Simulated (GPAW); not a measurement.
# VSi2N4 monolayer: work function by functional and basis, part 2 of 2

Aim: the work function of both faces of VSi2N4 monolayer, and its spread over functionals and bases.

GPAW 26.7.0; GPAW, PAW setups; layer in a repeated cell with vacuum, relaxation of atoms and in-plane cell (the session's first sound run).

So far, upper work function (eV): step 3 (plane waves, PBE) 5.57; step 4 (RPBE) 5.40; step 5 (revPBE) 5.42; step 6 (GPAW, PAW setups) 6.03.

## 7. Self-consistent run: xc = "LDA"

Level of this step: GPAW, PAW setups; slab in vacuum (GPAW).

The same geometry under LDA, to see how far the functional moves the levels against the vacuum.

Input file run.py:

```python
import json
import numpy as np
from ase import Atoms
from gpaw import GPAW, PW

slab = Atoms(
    ['N', 'Si', 'N', 'V', 'N', 'Si', 'N'],
    positions=[
        [-0.00000, 0.00000, 7.00000],
        [-0.00000, 1.65015, 7.55160],
        [0.00000, 1.65015, 9.31356],
        [-0.00000, -0.00000, 10.49093],
        [0.00000, 1.65015, 11.66828],
        [0.00000, 1.65015, 13.43025],
        [0.00000, 0.00000, 13.98185]],
    cell=[[2.85816, -0.0, 0.0], [-1.42908, 2.47523, 0.0], [0.0, 0.0, 20.9818]],
    pbc=[True, True, False],
    magmoms=[0.0, 0.0, 0.0, 1.0, 0.0, 0.0, 0.0])

slab.calc = GPAW(mode=PW(500), xc='LDA', kpts={'size': (12, 12, 1), 'gamma': True},
                 occupations={'name': 'fermi-dirac', 'width': 0.05}, nbands='200%',
                 convergence={'density': 1e-05}, maxiter=200,
                 poissonsolver={'dipolelayer': 'xy'},
                 symmetry={'tolerance': 1e-3}, txt='slab.txt')
result = {}
energy = slab.get_potential_energy()
fermi = slab.calc.get_fermi_level()
v = slab.calc.get_electrostatic_potential().mean((0, 1)) - fermi
n = slab.calc.get_pseudo_density().mean((0, 1))
L = slab.cell[2, 2]
z = np.arange(len(v)) * L / len(v)
low, high = slab.positions[:, 2].min(), slab.positions[:, 2].max()
below, above = np.interp([low - 4.8, high + 4.8], z, v)
slopes = [np.interp(x, z, np.gradient(v, z)) for x in (low - 4.8, high + 4.8)]
eps = np.array([[slab.calc.get_eigenvalues(k, s) for k in range(len(slab.calc.get_ibz_k_points()))]
                for s in range(slab.calc.get_number_of_spins())]) - fermi
top, bottom = eps[eps < 0].max(), eps[eps > 0].min()
dipole = slab.get_dipole_moment()[2]
print(f'energy {energy:.4f} eV, Fermi level {fermi:.4f} eV, dipole {dipole:.5f} e A')
print(f'potential 4.8 A off the faces, from the Fermi level: lower {below:.4f} eV, upper {above:.4f} eV')
print(f'slope of the potential there: lower {slopes[0]:.5f}, upper {slopes[1]:.5f} eV/A')
print(f'nearest levels on the mesh: {top:.4f} and {bottom:.4f} eV')
print('magnetic moment', round(slab.get_magnetic_moment(), 3))
result.update(energy=energy, fermi=fermi, dipole=dipole, below=below, above=above, slopes=slopes, edges=[top, bottom],
              z=z.tolist(), v=v.tolist(), n=n.tolist(), positions=slab.positions.tolist(),
              forces=slab.get_forces(apply_constraint=False).tolist(), moments=slab.get_magnetic_moments().tolist())
json.dump(result, open('result.json', 'w'))
```

On the command line:

```sh
$ OMP_NUM_THREADS=1 OPENBLAS_NUM_THREADS=1 python run.py
```

Output:

```text
energy -62.9486 eV, Fermi level 0.5644 eV, dipole 0.00082 e A
potential 4.8 A off the faces, from the Fermi level: lower 6.0928 eV, upper 6.0721 eV
slope of the potential there: lower -0.00170, upper 0.00170 eV/A
nearest levels on the mesh: -0.0254 and 0.0157 eV
magnetic moment 0.794
```

Elapsed: 1.9 min, on 1 thread of Arm Neoverse V2, shared host; peak memory 0.3 GiB.

This step gave:

- dipole along the normal: 8.19e-4 e·Å
- levels nearest the Fermi level on the mesh: -0.02544, 0.01574 eV from the Fermi level
- upper work function: 6.072 eV
- lower work function: 6.093 eV
- site moments: 0.001055, 0.004446, -0.01493, 0.7066, -0.01493, 0.004446, 0.001055 μB
- sum of the site moments: 0.6878 μB

The upper face's work function is 6.072 eV, against 5.569 eV in the first plane-wave PBE run at this geometry.

## 8. OptPBE vdW: xc = "optPBE-vdW"

The same geometry under optPBE-vdW, to see how far the functional moves the levels against the vacuum (the van der Waals functionals take revPBE setups).

Edit run.py of step 7 so:

```diff
@@ -19,3 +19,3 @@
 
-slab.calc = GPAW(mode=PW(500), xc='LDA', kpts={'size': (12, 12, 1), 'gamma': True},
+slab.calc = GPAW(mode=PW(500), xc='optPBE-vdW', kpts={'size': (12, 12, 1), 'gamma': True},
                  occupations={'name': 'fermi-dirac', 'width': 0.05}, nbands='200%',
```

Output:

```text
energy -82.8775 eV, Fermi level 0.8911 eV, dipole 0.00082 e A
potential 4.8 A off the faces, from the Fermi level: lower 5.8409 eV, upper 5.8202 eV
slope of the potential there: lower -0.00169, upper 0.00169 eV/A
nearest levels on the mesh: -0.0019 and 0.1519 eV
magnetic moment 0.976
```

Elapsed: 2.4 min, on 1 thread; peak memory 0.45 GiB.

Numbers from this step:

| Property | Result |
| --- | --- |
| dipole along the normal | 8.17e-4 e·Å |
| levels nearest the Fermi level on the mesh | -0.001877, 0.1519 eV from the Fermi level |
| upper work function | 5.820 eV |
| lower work function | 5.841 eV |
| site moments | 0.001071, 0.006545, -0.02405, 0.9006, -0.02405, 0.006545, 0.001071 μB |
| sum of the site moments | 0.8677 μB |

The upper face's work function is 5.820 eV, against 5.569 eV in the first plane-wave PBE run at this geometry.

## 9. Real-space grid: mode = "fd"

A real-space grid is a second complete basis, so it checks the plane-wave result.

Edit run.py of step 8 so:

```diff
@@ -3,3 +3,3 @@
 from ase import Atoms
-from gpaw import GPAW, PW
+from gpaw import GPAW
 
@@ -19,3 +19,3 @@
 
-slab.calc = GPAW(mode=PW(500), xc='optPBE-vdW', kpts={'size': (12, 12, 1), 'gamma': True},
+slab.calc = GPAW(mode='fd', h=0.18, xc='PBE', kpts={'size': (12, 12, 1), 'gamma': True},
                  occupations={'name': 'fermi-dirac', 'width': 0.05}, nbands='200%',
```

Output:

```text
energy -59.5897 eV, Fermi level -5.6441 eV, dipole 0.00084 e A
potential 4.8 A off the faces, from the Fermi level: lower 5.6544 eV, upper 5.6338 eV
slope of the potential there: lower -0.00002, upper 0.00002 eV/A
nearest levels on the mesh: -0.0735 and 0.0001 eV
magnetic moment 0.977
```

Wall time 5.4 min (1 thread); peak memory 0.66 GiB.

Numbers from this step:

```yaml
dipole_along_the_normal: 8.37e-4 e·Å
levels_nearest_the_fermi_level_on_the_mesh: -0.07348, 1.45e-4 eV from the Fermi level
upper_work_function: 5.634 eV
lower_work_function: 5.654 eV
site_moments: 0.001293, 0.006866, -0.02441, 0.8950, -0.02441, 0.006866, 0.001293 μB
sum_of_the_site_moments: 0.8625 μB
```

The electrostatic potential energy of an electron (without an applied field's), less the Fermi level, planar mean oscillates, so the rows of the table below give means over windows of 1.09 Å about each position, cut where the curve ends. Its maxima inside the range that stand out by 2 % of the span (Å: eV): 8.7: 0.0997, 9.8: -6.93, 11.2: -6.94, 12.3: 0.0908. Its minima: 7.1: -23.0, 9.3: -12.8, 10.5: -19.1, 11.7: -12.9, 13.8: -23.0.

The electrostatic potential energy of an electron (without an applied field's), less the Fermi level, planar mean by z; means over each step:

z (Å), electrostatic potential energy of an electron (without an applied field's), less the Fermi level, planar mean (eV) and a bar from the least value:
```
     0.55        5.7 ##############################
     1.64        5.7 ##############################
     2.73        5.7 ##############################
     3.82        5.7 ##############################
     4.91        5.6 ##############################
     6.00        3.4 ###########################
     7.09      -17.8 ###
     8.18       -7.5 ###############
     9.27       -7.4 ###############
    10.36      -14.5 #######
    11.45       -9.2 #############
    12.54       -3.7 ###################
    13.63      -20.1 
    14.72        0.1 ########################
    15.81        5.5 ##############################
    16.90        5.6 ##############################
    17.99        5.6 ##############################
    19.08        5.6 ##############################
    20.17        5.6 ##############################
```

The upper face's work function is 5.634 eV, against 5.569 eV in the first plane-wave PBE run at this geometry.

## 10. Atomic orbitals: mode = "lcao"

Atom-centred orbitals end a few angstrom from the surface, which tests how much the density's tail matters.

Edit run.py of step 9 so:

```diff
@@ -19,4 +19,4 @@
 
-slab.calc = GPAW(mode='fd', h=0.18, xc='PBE', kpts={'size': (12, 12, 1), 'gamma': True},
-                 occupations={'name': 'fermi-dirac', 'width': 0.05}, nbands='200%',
+slab.calc = GPAW(mode='lcao', basis='dzp', h=0.18, xc='PBE', kpts={'size': (12, 12, 1), 'gamma': True},
+                 occupations={'name': 'fermi-dirac', 'width': 0.05}, nbands='120%',
                  convergence={'density': 1e-05}, maxiter=200,
```

Output:

```text
energy -54.9271 eV, Fermi level -5.5305 eV, dipole 0.00084 e A
potential 4.8 A off the faces, from the Fermi level: lower 5.5408 eV, upper 5.5201 eV
slope of the potential there: lower -0.00000, upper -0.00000 eV/A
nearest levels on the mesh: -0.0438 and 0.0305 eV
magnetic moment 0.966
```

It took 6 min on 1 thread; peak memory 0.28 GiB.

Numbers from this step:

```yaml
dipole_along_the_normal: 8.38e-4 e·Å
levels_nearest_the_fermi_level_on_the_mesh: -0.04384, 0.03052 eV from the Fermi level
upper_work_function: 5.520 eV
lower_work_function: 5.541 eV
site_moments: 0.001165, 0.006247, -0.02532, 0.8881, -0.02532, 0.006247, 0.001165 μB
sum_of_the_site_moments: 0.8522 μB
```

The upper face's work function is 5.520 eV, against 5.569 eV in the first plane-wave PBE run at this geometry.

## 11. All levels side by side

Times are for 1 thread of Arm Neoverse V2, shared host. The runs compared:

```csv
no.,run,upper work function (eV),lower work function (eV),time,memory (GiB)
1,pw,5.569,5.590,2.2 min,0.31
2,RPBE,5.402,5.423,2.2 min,0.31
3,revPBE,5.418,5.439,2.4 min,0.31
4,vdW DF2,6.035,6.056,2.6 min,0.45
5,LDA,6.072,6.093,1.9 min,0.3
6,optPBE vdW,5.820,5.841,2.4 min,0.45
7,fd,5.634,5.654,5.4 min,0.66
8,lcao,5.520,5.541,6 min,0.28
```

## 12. Side by side

Results and costs are gathered.

This step: comparison of work functions, dipole and cost (GPAW 26.7.0).

Ladder, by row:

```csv
step,code,"work function, upper (eV)","work function, lower (eV)",dipole (e Å),wall time (s),peak memory (GiB),threads
pw,GPAW,5.569,5.59,8.17e-4,129.6,0.31,1
RPBE,GPAW,5.402,5.423,8.17e-4,134.3,0.31,1
revPBE,GPAW,5.418,5.439,8.17e-4,141.2,0.31,1
vdW-DF2,GPAW,6.035,6.056,8.17e-4,155.4,0.45,1
LDA,GPAW,6.072,6.093,8.19e-4,116.7,0.3,1
optPBE-vdW,GPAW,5.82,5.841,8.17e-4,141.8,0.45,1
fd,GPAW,5.634,5.654,8.37e-4,323.1,0.66,1
lcao,GPAW,5.52,5.541,8.38e-4,361.7,0.28,1
```

## 13. Outcome

| Item | Value |
| --- | --- |
| work function, upper and lower face | 5.569 and 5.590 eV |
| dipole along the normal | 8.2e-4 e Å |

What this shows: With plane waves and PBE the work function is 5.57 eV on the upper face and 5.59 eV on the lower. Over the sound runs of the table the upper face's work function spans 5.402 (RPBE) to 6.072 eV (LDA). The small printed dipole stands for a step of -21 meV from the lower to the upper face, and the probes find -21 meV; values this small are near the numerical noise of both. One magnetic start was tried; another order may lie lower. The layer's cell and atoms come from the relaxation; spin-orbit coupling and temperature are left out.

[Logs are printed without paths, hosts, clocks, repeated set-up lines and the standing remarks that a program may print on its own settings, such as how far it seeks lower states.]

[Hosts, paths, dates, database ids (printed as entryN), source tags and the programs' standing remarks are cut or masked in the printed files.]
